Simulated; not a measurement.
Entries from a set of simulations; values are calculated unless marked as measured.

**Gaps and forces of Ge(100) slab, H on both faces (72 atoms) up the ladder of functionals**

The cell holds 72 atoms: 36 Ge and 36 H. Its edges and angles: a = 12.002 Å, b = 12.002 Å, c = 18.010 Å, α = 90.0°, β = 90.0°, γ = 90.0°. It derives from Ge (diamond-structure). diamond-structure Ge (a = 5.658 A), (100) slab of 4 atomic planes, 3 x 3 surface cells, H on the broken bonds of both faces, 12 A of vacuum; displaced by a Gaussian of 0.02 A. Regions: slab, 36 atoms (36 Ge); hydrogen, 36 atoms (36 H). Vacuum lies along c.

* method: Kohn-Sham DFT, PBE, PAW (set soft_2), plane waves (and 4 further levels or steps)
* program: unnamed code
* settings of one run: cutoff 420 eV, 1×1×1 k-mesh, fixed occupations, threads 4, repeats 1×1×1, PAW set soft 2
* cost: 5 runs, 6.2 min in all on 4 threads of Intel Xeon Platinum 8488C (Sapphire Rapids), shared host (the runs of this entry)
* notes: One k-point samples the zone, so gaps and level spacings can miss the band edges. The program’s warnings: xc potential rough in thin density. The geometry was built by rule, was displaced at random and isn’t relaxed at this level: its force components are 0.35 eV/Å r.m.s. Only the Γ point is sampled, in a cell whose shortest periodic width is 12 Å.
* free energy per atom: -2155.1961 eV/atom
* r.m.s. force component: 0.3544 eV/Å
* spacing of highest filled and lowest empty level: 1.691 eV
* potential in mid-vacuum, over the Fermi level: 4.729 eV
* wall time of the 5 DFT runs: 6.2 min

In order of size, the gap is 1.53 eV (LDA), 1.66 eV (PBEsol), 1.69 eV (PBE), 2.11 eV (r2SCAN) and 2.61 eV (HSE06). Among the changes of functional, dispersion, potentials or spin set against this reference, functional r2SCAN (500 eV) moves the forces most, by 114 meV/Å r.m.s. (32 %).

[Hosts, paths, dates, database ids (printed as entryN), source tags and the programs' standing remarks are cut or masked in the printed files.]
